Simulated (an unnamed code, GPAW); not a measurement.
# BaCd2N2 (model structure): optical spectrum from first principles

Aim: the dielectric function of BaCd2N2 (model structure), and the optical constants that follow from it. The cell was made here by substitution or stacking, whether or not such a phase is known. It was built so: All Mg replaced by Cd and P replaced by N in the P-3m1 structure of BaMg2P2. The cell is first relaxed with the unnamed code.

Calculated with GPAW 26.7.0; DFT, LDA, plane-wave PAW (GPAW data sets), scalar-relativistic, RPA, optical limit.

## Step 1: The starting structure

The structure is trigonal, space group P-3m1 (No. 164). Conventional cell: a = 4.009 Å, b = 4.009 Å, c = 6.990 Å, α = 90.00°, β = 90.00°, γ = 120.00°. Nearest to Ba lie 6 N at 3.03 Å. Cd has 4 N at 2.40 to 2.42 Å nearest. N has 4 Cd at 2.40 to 2.42 Å and 3 Ba at 3.03 Å nearest. All Mg replaced by Cd and P replaced by N in the P-3m1 structure of BaMg2P2. Farther neighbours and most contacts between anions are not listed.

As a file:

```cif
data_structure
_symmetry_space_group_name_H-M 'P 1'
_symmetry_Int_Tables_number 1
_cell_length_a 4.0088
_cell_length_b 4.0088
_cell_length_c 6.9895
_cell_angle_alpha 90.000
_cell_angle_beta 90.000
_cell_angle_gamma 120.000
_cell_volume 97.28
loop_
_atom_site_label
_atom_site_type_symbol
_atom_site_fract_x
_atom_site_fract_y
_atom_site_fract_z
_atom_site_occupancy
Ba1 Ba 0.00000 0.00000 0.00000 1
Cd2 Cd 0.33333 0.66667 0.62186 1
Cd3 Cd 0.66667 0.33333 0.37814 1
N4 N 0.33333 0.66667 0.27875 1
N5 N 0.66667 0.33333 0.72125 1
```

## Step 2: Relaxation

The structure was built or cut out here, so it is relaxed before any spectrum is computed.

This step: DFT, LDA, plane-wave PAW, default files, scalar-relativistic, relaxation (unnamed code).

Contents of input.yaml:

```yaml
crystal:
  lattice:
    - [4.00883108, 0.0, 0.0]
    - [-2.00441554, 3.47174956, 0.0]
    - [0.0, 0.0, 6.9895194]
  atoms:
    - { symbol: Ba, position: [0.0, 0.0, 0.0] }
    - { symbol: Cd, position: [0.33333333, 0.66666667, 0.62186273] }
    - { symbol: Cd, position: [0.66666667, 0.33333333, 0.37813727] }
    - { symbol: "N", position: [0.33333333, 0.66666667, 0.27875147] }
    - { symbol: "N", position: [0.66666667, 0.33333333, 0.72124853] }
kpoints:
  mp_grid: { grid: [7, 7, 3] }
scf:
  occupations: { method: fermi_dirac, width: 0.05 }
hamiltonian:
  xc: lda
output:
  forces: true
  stress: true
relax:
  f_tol: 0.02
  max_steps: 50
  cell: {}
```

Started as:

```bash
dft run input.yaml --threads 1 --pin off --max-ram 4096MiB --backend cpu --events-out ev --progress --plain --runs-dir out
```

Numbers of over 12 decimals in the logs are rounded to 6 here.

The program printed:

```text
Engine: dft, aarch64-unknown-linux-gnu
Pseudopotentials: kind: paw
Pseudopotential: Ba, paw, valence charge 10, recommended cutoff 420 eV (normal), Ba.paw
Pseudopotential: Cd, paw, valence charge 20, recommended cutoff 420 eV (normal), Cd.paw
Pseudopotential: N, paw, valence charge 5, recommended cutoff 420 eV (normal), N.paw
Functional definition: SPW92
  exchange = slater_x
  correlation = pw_c
Crystal: 5 atoms, lattice volume = 97.278 Å³
Basis set: ecut = 420 eV, 1919 PW (Γ)
Bands: 36, of which v1, the nominal top of the filled ones, is band 30 counted from 1 (29 counted from 0)
Symmetry: 12 space group operations
Space group: P-3m1 (ITA 164), of the structure as read, at distance tolerance 4.6e-5 Å
k-points: 20 of 147
Non-local potential: Ba, projectors of the file, l = 0: 3, l = 1: 2, l = 2: 2, l = 3: 2
Non-local potential: Cd, projectors of the file, l = 0: 3, l = 1: 2, l = 2: 2, l = 3: 1
Non-local potential: N, projectors of the file, l = 0: 2, l = 1: 2, l = 2: 1
PAW form: soft (Blöchl's): semilocal exchange-correlation on the pseudo side does not see the compensation charge
PAW frozen core: Ba, regenerated for the run's functional, and the local potential with it (the file was generated under x = pbe(κ = 0.804, μ = 0.219515), c = pbe(β = 0.066725))
PAW frozen core: Cd, regenerated for the run's functional, and the local potential with it (the file was generated under x = pbe(κ = 0.804, μ = 0.219515), c = pbe(β = 0.066725))
PAW frozen core: N, regenerated for the run's functional, and the local potential with it (the file was generated under x = pbe(κ = 0.804, μ = 0.219515), c = pbe(β = 0.066725))
PAW one-centre angular grid: Ba, 194 points (default); XC on 64 Gauss nodes
PAW one-centre angular grid: Cd, 590 points (default); XC on 64 Gauss nodes
PAW one-centre angular grid: N, 110 points (default); XC on 64 Gauss nodes
Initial density: superposition of atomic densities (neutral atoms: chi_scale 0, normalization atom), corrected by the library's trained network
Initial wavefunctions: pseudopotential atomic-orbital guess
Functional: x = slater, c = lda
SCF iter   1: F=—  HF=-22762.741134 eV  |F-HF|=—  |Δ(HF+E_count)|=         —  Δρ=1.33e-2  dr2=2.09e-1  ethr=1.77e-3  ⟨swp⟩=7.8  Hψ=3247  notcnv=0
preconditioner: auto → Resta (q_TF=auto, 2.517 Å⁻¹)  ε∞=6.1  [insulator: Δε(μ)=0.715 eV  Ē_g=10.799 eV  σ=0.050 eV  W_gap=0.66  n_scr=22 (ndim 8)  ℏωp=24.4 eV  f_vac=0.017  D(μ)=0.20/eV (n_scr^D=0)  ε∞_Penn≈6.1]
SCF iter   2: F=—  HF=-22762.693678 eV  |F-HF|=—  |Δ(HF+E_count)|=   4.75e-2  Δρ=4.44e-3  dr2=1.54e-2  ethr=3.49e-4  ⟨swp⟩=2.4  Hψ=1500  notcnv=0  defer=25
SCF iter   3: F=—  HF=-22762.690265 eV  |F-HF|=—  |Δ(HF+E_count)|=   3.41e-3  Δρ=1.89e-3  dr2=4.09e-3  ethr=2.57e-5  ⟨swp⟩=2.0  Hψ=1028  notcnv=0  defer=25
SCF iter   4: F=—  HF=-22762.689404 eV  |F-HF|=—  |Δ(HF+E_count)|=   8.62e-4  Δρ=1.03e-3  dr2=1.09e-3  ethr=6.81e-6  ⟨swp⟩=2.0  Hψ=950  notcnv=0  defer=25
SCF iter   5: F=—  HF=-22762.689070 eV  |F-HF|=—  |Δ(HF+E_count)|=   3.34e-4  Δρ=2.33e-4  dr2=8.35e-5  ethr=1.82e-6  ⟨swp⟩=2.0  Hψ=1133  notcnv=0  defer=25
SCF iter   6: F=—  HF=-22762.689060 eV  |F-HF|=—  |Δ(HF+E_count)|=   9.62e-6  Δρ=4.83e-5  dr2=3.18e-6  ethr=1.39e-7  ⟨swp⟩=2.2  Hψ=1077  notcnv=0  defer=25
SCF iter   7: F=-22762.689060 eV  HF=-22762.689060 eV  |F-HF|=8.16e-9  |Δ(HF+E_count)|=   2.00e-7  Δρ=7.33e-6  dr2=7.76e-8  ethr=1.67e-10  ⟨swp⟩=4.4  Hψ=3440  notcnv=0
SCF 1 converged in 7 iterations: F = -22762.689060 eV  dr2 = 7.76e-8
  greatest PAW one-centre occupation: 1.000 electrons in one spin orbital (limit 2), on the Cd atom at site 2 (counted from 0), in its partial waves of l = 0
relax step   1: F+E_penalty+E_count = -22762.68906000 eV  Δ(F+E_penalty+E_count) = +0.000e0 eV  max|allowed force component| = 4.078e-1 eV/Å  Δτ_max = 0.0000 Å  P = -9.510 GPa  Ω = 97.278 Å³  (7 SCF iters, dr2 threshold 1.00e-7 eV, accepted)
Crystal: 5 atoms, lattice volume = 86.244 Å³
Basis set: ecut = 420 eV, 1691 PW (Γ)
Initial density: handed on by an earlier stage of this run
Initial wavefunctions: those handed on with the density
iter 1 solved again at ethr=7.06e-4 eV; its pass at ethr=3.10e-3 eV (dr2=4.23e-1 eV) is discarded
SCF iter   1: F=—  HF=-22763.308680 eV  |F-HF|=—  |Δ(HF+E_count)|=         —  Δρ=9.65e-3  dr2=4.25e-1  ethr=7.06e-4  ⟨swp⟩=1.2  Hψ=4312  notcnv=0
preconditioner: auto → Resta (q_TF=auto, 2.568 Å⁻¹)  ε∞=6.4  [insulator: Δε(μ)=1.043 eV  Ē_g=11.140 eV  σ=0.050 eV  W_gap=0.63  n_scr=22 (ndim 8)  ℏωp=25.9 eV  f_vac=0.004  D(μ)=0.20/eV (n_scr^D=0)  ε∞_Penn≈6.4]
SCF iter   2: F=—  HF=-22763.232279 eV  |F-HF|=—  |Δ(HF+E_count)|=   7.64e-2  Δρ=4.44e-3  dr2=1.06e-1  ethr=7.06e-4  ⟨swp⟩=3.0  Hψ=1309  notcnv=0
SCF iter   3: F=—  HF=-22763.206121 eV  |F-HF|=—  |Δ(HF+E_count)|=   2.62e-2  Δρ=1.18e-3  dr2=2.45e-3  ethr=1.76e-4  ⟨swp⟩=3.0  Hψ=1409  notcnv=0  defer=28
SCF iter   4: F=—  HF=-22763.205407 eV  |F-HF|=—  |Δ(HF+E_count)|=   7.15e-4  Δρ=4.90e-4  dr2=2.51e-4  ethr=4.08e-6  ⟨swp⟩=2.0  Hψ=1148  notcnv=0  defer=28
SCF iter   5: F=—  HF=-22763.205354 eV  |F-HF|=—  |Δ(HF+E_count)|=   5.30e-5  Δρ=1.40e-4  dr2=1.65e-5  ethr=4.18e-7  ⟨swp⟩=2.0  Hψ=1243  notcnv=0  defer=28
SCF iter   6: F=—  HF=-22763.205353 eV  |F-HF|=—  |Δ(HF+E_count)|=   9.84e-7  Δρ=3.43e-5  dr2=1.16e-6  ethr=2.75e-8  ⟨swp⟩=2.0  Hψ=1260  notcnv=0  defer=28
SCF iter   7: F=-22763.205352 eV  HF=-22763.205353 eV  |F-HF|=1.18e-7  |Δ(HF+E_count)|=   6.22e-8  Δρ=1.40e-5  dr2=1.71e-7  ethr=8.33e-10  ⟨swp⟩=5.5  Hψ=2774  notcnv=0
SCF 2 converged in 7 iterations: F = -22763.205352 eV  dr2 = 1.71e-7
relax step   2: F+E_penalty+E_count = -22763.20535244 eV  Δ(F+E_penalty+E_count) = -5.163e-1 eV  max|allowed force component| = 3.722e-1 eV/Å  Δτ_max = 0.0927 Å  P = -1.758 GPa  Ω = 86.244 Å³  energy of the carried Pulay correction = +1.889e-2 eV  (7 SCF iters, dr2 threshold 5.00e-7 eV, accepted)
Crystal: 5 atoms, lattice volume = 83.494 Å³
Basis set: ecut = 420 eV, 1631 PW (Γ)
iter 1 solved again at ethr=6.05e-5 eV; its pass at ethr=3.10e-3 eV (dr2=3.63e-2 eV) is discarded
SCF iter   1: F=—  HF=-22763.252269 eV  |F-HF|=—  |Δ(HF+E_count)|=         —  Δρ=3.28e-3  dr2=3.69e-2  ethr=6.05e-5  ⟨swp⟩=1.9  Hψ=3819  notcnv=0
preconditioner: auto → Kerker (q_TF=auto, 2.582 Å⁻¹)  [metal: Δε(μ)=0.067 eV  Ē_g=12.286 eV  σ=0.050 eV  W_gap=0.30  n_scr=22 (ndim 8)  ℏωp=27.0 eV  f_vac=0.005  D(μ)=0.18/eV (n_scr^D=0)]
SCF iter   2: F=—  HF=-22763.248026 eV  |F-HF|=—  |Δ(HF+E_count)|=   4.24e-3  Δρ=1.94e-3  dr2=1.93e-2  ethr=6.05e-5  ⟨swp⟩=1.5  Hψ=730  notcnv=0
preconditioner: auto → Resta (q_TF=auto, 2.582 Å⁻¹)  ε∞=5.8  [insulator: Δε(μ)=1.062 eV  Ē_g=12.306 eV  σ=0.050 eV  W_gap=0.51  n_scr=22 (ndim 8)  ℏωp=27.0 eV  f_vac=0.005  D(μ)=0.18/eV (n_scr^D=0)  ε∞_Penn≈5.8]
SCF iter   3: F=—  HF=-22763.243491 eV  |F-HF|=—  |Δ(HF+E_count)|=   4.53e-3  Δρ=4.58e-4  dr2=4.91e-4  ethr=3.22e-5  ⟨swp⟩=2.1  Hψ=956  notcnv=0
SCF iter   4: F=—  HF=-22763.243386 eV  |F-HF|=—  |Δ(HF+E_count)|=   1.05e-4  Δρ=2.37e-4  dr2=5.36e-5  ethr=8.19e-7  ⟨swp⟩=2.1  Hψ=1225  notcnv=0
SCF iter   5: F=—  HF=-22763.243370 eV  |F-HF|=—  |Δ(HF+E_count)|=   1.56e-5  Δρ=7.30e-5  dr2=5.27e-6  ethr=8.93e-8  ⟨swp⟩=2.1  Hψ=1297  notcnv=0
SCF iter   6: F=-22763.243369 eV  HF=-22763.243369 eV  |F-HF|=2.83e-8  |Δ(HF+E_count)|=   8.02e-7  Δρ=1.47e-5  dr2=2.46e-7  ethr=8.33e-10  ⟨swp⟩=4.0  Hψ=3343  notcnv=0
SCF 3 converged in 6 iterations: F = -22763.243369 eV  dr2 = 2.46e-7
relax step   3: F+E_penalty+E_count = -22763.24336944 eV  Δ(F+E_penalty+E_count) = -3.802e-2 eV  max|allowed force component| = 1.220e-1 eV/Å  Δτ_max = 0.0352 Å  P = +1.046 GPa  Ω = 83.494 Å³  energy of the carried Pulay correction = +2.396e-2 eV  (6 SCF iters, dr2 threshold 5.00e-7 eV, accepted)
[...]
relax step   4: F+E_penalty+E_count = -22763.25010928 eV  Δ(F+E_penalty+E_count) = -6.740e-3 eV  max|allowed force component| = 2.872e-2 eV/Å  Δτ_max = 0.0102 Å  P = +0.202 GPa  Ω = 84.094 Å³  energy of the carried Pulay correction = +2.284e-2 eV  (6 SCF iters, dr2 threshold 5.00e-7 eV, accepted)
[...]
relax step   5: F+E_penalty+E_count = -22763.25091150 eV  Δ(F+E_penalty+E_count) = -8.022e-4 eV  max|allowed force component| = 1.817e-2 eV/Å  Δτ_max = 0.0021 Å  P = +0.078 GPa  Ω = 84.169 Å³  energy of the carried Pulay correction = +2.270e-2 eV  (6 SCF iters, dr2 threshold 5.00e-7 eV, accepted)
[...]
relax step   6: F+E_penalty+E_count = -22763.25087852 eV  Δ(F+E_penalty+E_count) = +3.299e-5 eV  max|allowed force component| = 1.016e-3 eV/Å  Δτ_max = 0.0018 Å  P = +0.004 GPa  Ω = 84.230 Å³  energy of the carried Pulay correction = +2.259e-2 eV  (6 SCF iters, dr2 threshold 3.66e-8 eV, accepted)
[...]
relax step   7: F+E_penalty+E_count = -22763.23829297 eV  Δ(F+E_penalty+E_count) = +1.259e-2 eV  max|allowed force component| = 2.152e-3 eV/Å  Δτ_max = 0.0000 Å  P = -0.216 GPa  Ω = 84.230 Å³  stress off target by 2.19e-1 GPa  SCF on the basis re-selected at this cell (its energy is not comparable with the rows above)  (6 SCF iters)
[...]
relax step   8: F+E_penalty+E_count = -22763.23874253 eV  Δ(F+E_penalty+E_count) = -4.496e-4 eV  max|allowed force component| = 8.824e-4 eV/Å  Δτ_max = 0.0008 Å  P = +0.003 GPa  Ω = 84.053 Å³  energy of the carried Pulay correction = +3.287e-4 eV  (6 SCF iters, dr2 threshold 1.19e-7 eV, accepted)
iter 1 solved again at ethr=5.42e-7 eV; its pass at ethr=3.10e-3 eV (dr2=3.25e-4 eV) is discarded
SCF iter   1: F=—  HF=-22763.238512 eV  |F-HF|=—  |Δ(HF+E_count)|=         —  Δρ=7.58e-6  dr2=8.35e-9  ethr=5.42e-7  ⟨swp⟩=3.6  Hψ=4925  notcnv=0
eigensolver tolerance schedule: the retry pair's looser diagonalisation over-reported the residual by 38949.19 of it (diagonalisation noise at an unbounded share of the residual, at the tolerance the schedule requests for it); recorded, not acted on — ethr = c·dr2/N_el stays at c = 1.0e-1
preconditioner: auto → Resta (q_TF=auto, 2.579 Å⁻¹)  ε∞=5.8  [insulator: Δε(μ)=1.047 eV  Ē_g=12.292 eV  σ=0.050 eV  W_gap=0.55  n_scr=22 (ndim 8)  ℏωp=26.9 eV  f_vac=0.007  D(μ)=0.19/eV (n_scr^D=0)  ε∞_Penn≈5.8]
SCF iter   2: F=—  HF=-22763.238510 eV  |F-HF|=—  |Δ(HF+E_count)|=   1.61e-6  Δρ=3.75e-6  dr2=1.69e-9  ethr=1.39e-11  ⟨swp⟩=4.1  Hψ=2151  notcnv=0
SCF iter   3: F=—  HF=-22763.238510 eV  |F-HF|=—  |Δ(HF+E_count)|=   1.26e-9  Δρ=7.40e-7  dr2=2.21e-10  ethr=2.82e-12  ⟨swp⟩=2.0  Hψ=1255  notcnv=0
iter 4 did not close the SCF: its close was put off for the readings that it lacked (scf_convergence_deferred on its scf_iter line)
SCF iter   4: F=-22763.238510 eV  HF=-22763.238510 eV  |F-HF|=0.00e0  |Δ(HF+E_count)|=  2.18e-11  Δρ=2.00e-7  dr2=2.07e-11  ethr=1.00e-12  ⟨swp⟩=1.6  Hψ=742  notcnv=0
iter 5 did not close the SCF: its close was put off for the readings that it lacked (scf_convergence_deferred on its scf_iter line)
SCF iter   5: F=-22763.238510 eV  HF=-22763.238510 eV  |F-HF|=3.64e-12  |Δ(HF+E_count)|=  3.64e-12  Δρ=3.46e-8  dr2=1.59e-12  ethr=1.00e-12  ⟨swp⟩=1.1  Hψ=723  notcnv=0
iter 6 did not close the SCF: its close was put off for the readings that it lacked (scf_convergence_deferred on its scf_iter line)
SCF iter   6: F=-22763.238510 eV  HF=-22763.238510 eV  |F-HF|=3.64e-12  |Δ(HF+E_count)|=  3.64e-12  Δρ=5.49e-9  dr2=2.74e-14  ethr=1.00e-12  ⟨swp⟩=1.2  Hψ=725  notcnv=0
iter 7 did not close the SCF: its close was put off for the readings that it lacked (scf_convergence_deferred on its scf_iter line)
SCF iter   7: F=-22763.238510 eV  HF=-22763.238510 eV  |F-HF|=7.28e-12  |Δ(HF+E_count)|=  7.28e-12  Δρ=2.26e-9  dr2=7.63e-15  ethr=1.00e-12  ⟨swp⟩=1.4  Hψ=728  notcnv=0
SCF iter   8: F=-22763.238510 eV  HF=-22763.238510 eV  |F-HF|=0.00e0  |Δ(HF+E_count)|=  3.64e-12  Δρ=9.17e-10  dr2=1.22e-15  ethr=1.00e-12  ⟨swp⟩=3.7  Hψ=1864  notcnv=0
SCF 9 converged in 8 iterations: F = -22763.238510 eV  dr2 = 1.22e-15
relax step   9: F+E_penalty+E_count = -22763.23851005 eV  Δ(F+E_penalty+E_count) = +2.325e-4 eV  max|allowed force component| = 9.027e-4 eV/Å  Δτ_max = 0.0000 Å  P = -0.000 GPa  Ω = 84.053 Å³  stress off target by 6.79e-4 GPa  SCF on the basis re-selected at this cell (its energy is not comparable with the rows above)  (8 SCF iters)
basis re-selected at this cell: Δ(F+E_penalty+E_count) = +2.325e-4 eV, ΔP = -0.003 GPa vs the last step (what re-selecting the basis moved, of the pressure what is left beyond the Pulay correction that the steps carried, after the strain that the cell walked since its last selection, with what the two solves' SCF thresholds leave and, on support functions, any second-order correction that the steps lacked; it is no m [...]
SCF converged after 8 iterations
Free energy (F): -22763.238510 eV
Harris-Foulkes:  -22763.238510 eV  (|F-HF|=0.00e0)
Internal energy: -22763.236942 eV  (E = F + TS)
E sigma→0 (E₀):  -22763.237726 eV
Entropy (-TS):   -0.001568 eV (-0.314 meV/atom)
Fermi energy:    12.538655 eV
--- Per-component energies (eV) ---
  E_band       = -761.182297
  E_kinetic    = 1437.086832
  E_local      = -7945.822120  (includes V_loc(G=0)·N_el)
  E_nonlocal   = 236.171636
  E_hartree    = 3701.430825
  E_xc         = -638.941866
  E_vxc        = -733.317613  (∫ρ·V_xc dr)
  E_paw        = -13186.265784  (= ΣΔE_a)
  E_vpaw       = -1158.162872  (= ΣTr[D̂ρ^β])
  E_aug_tail   = 0.000187  (compensation charges beyond the density's cutoff)
  E_ewald      = -6368.872394
  E_core_change = 1.975741  (= ΣΔE_core)
  E_smearing   = -0.001568  (= −TS)
  E_closure    = -0.000000  (closes the sum)
  Σ components = -22763.238510   (vs F -22763.238510, Δ=0.00e0)
--- Forces (eV/Å), atoms counted from 1 ---
  atom   1  Ba    -0.00000000     0.00000000     0.00000000
  atom   2  Cd     0.00000000    -0.00000000    -0.00022094
  atom   3  Cd     0.00000000     0.00000000     0.00022094
  atom   4  N      0.00000000    -0.00000000    -0.00090266
  atom   5  N      0.00000000     0.00000000     0.00090266
  max |Σ_I F_I| component: 9.25e-18 eV/Å
--- Stress (GPa, compression-positive) ---
       -0.000285       0.000000       0.000000
        0.000000      -0.000285       0.000000
        0.000000       0.000000      -0.000679
  P = ⅓ Tr σ = -0.0004 GPa (-0.004 kbar)
--- Relaxed structure (7 steps of the walk, 7 accepted, 2 SCFs on fresh bases) ---
  F+E_penalty+E_count = -22763.23851005 eV   max|allowed force component| = 9.027e-4 eV/Å   (the final SCF, on the basis selected at the relaxed cell)
  cell:  # Å, volume = 84.0526 Å³
    - [3.802328, 0, -4.679961377215659e-17]
    - [-1.901164, 3.292912, 2.3399806886078297e-17]
    - [-8.159655560397648e-17, 0, 6.713073]
  atoms:
    - { symbol: Ba, position: [0, 0, -2.6059869721166343e-19] }
    - { symbol: Cd, position: [0.333333, 0.666667, 0.634788] }
    - { symbol: Cd, position: [0.666667, 0.333333, 0.365212] }
    - { symbol: N, position: [0.333333, 0.666667, 0.261948] }
    - { symbol: N, position: [0.666667, 0.333333, 0.738052] }
```

Run time: 28 s. Hardware: 1 thread of Arm Neoverse V2, shared host; peak memory 0.38 GiB.

Relaxation path:

| step | energy less that of the first step (eV) | largest force component (eV/Å) | pressure (GPa) | volume (Å³) |
| --- | --- | --- | --- | --- |
| 1 | 0.0000 | 0.4078 | -9.51 | 97.28 |
| 2 | -0.5163 | 0.3722 | -1.76 | 86.24 |
| 3 | -0.5543 | 0.1220 | 1.05 | 83.49 |
| 4 | -0.5610 | 0.0287 | 0.20 | 84.09 |
| 5 | -0.5619 | 0.0182 | 0.08 | 84.17 |
| 6 | -0.5618 | 0.0010 | 0.00 | 84.23 |
| 7* | -0.5492 | 0.0022 | -0.22 | 84.23 |
| 8 | -0.5497 | 0.0009 | 0.00 | 84.05 |
| 9* | -0.5494 | 0.0009 | 0.00 | 84.05 |

Relaxation steps marked * repeat the geometry before them on a plane-wave basis chosen anew for their cell, so energy and pressure can jump there.

Forces are held to the 12 operations that the run works with; a distortion that breaks them can't arise in this run.

| conventional cell, symmetrised | before | after | change |
| --- | --- | --- | --- |
| a (Å) | 4.009 | 3.802 | -5.2 % |
| b (Å) | 4.009 | 3.802 | -5.2 % |
| c (Å) | 6.990 | 6.713 | -4.0 % |
| volume (Å³/atom) | 19.46 | 16.81 | -13.6 % |

The atoms that moved most (Å, as changes of fractional coordinates times the final cell):

| atom | dx | dy | dz | length |
| --- | --- | --- | --- | --- |
| N5 | 0.000 | 0.000 | 0.113 | 0.113 |
| N4 | 0.000 | 0.000 | -0.113 | 0.113 |
| Cd2 | 0.000 | 0.000 | 0.087 | 0.087 |
| Cd3 | 0.000 | 0.000 | -0.087 | 0.087 |

The relaxed structure:

```xyz
5
Lattice="3.8023 0.0000 0.0000 -1.9012 3.2929 0.0000 0.0000 0.0000 6.7131" Properties=species:S:1:pos:R:3 pbc="T T T"
Ba    0.0000    0.0000    0.0000
Cd    0.0000    2.1953    4.2614
Cd    1.9012    1.0976    2.4517
N     0.0000    2.1953    1.7585
N     1.9012    1.0976    4.9546
```

The relaxation ends with a largest force component of 9.0e-4 eV/Å and a pressure of 0.00 GPa.

(Continued in part 2 of 3.)

[Machine, clock and banner lines and Python warnings are left out of the logs.]

[Logs are printed without paths, hosts, clocks, repeated set-up lines and the standing remarks that a program may print on its own settings, such as how far it seeks lower states.]

[Hosts, paths, dates, database ids (printed as entryN), source tags and the programs' standing remarks are cut or masked in the printed files.]
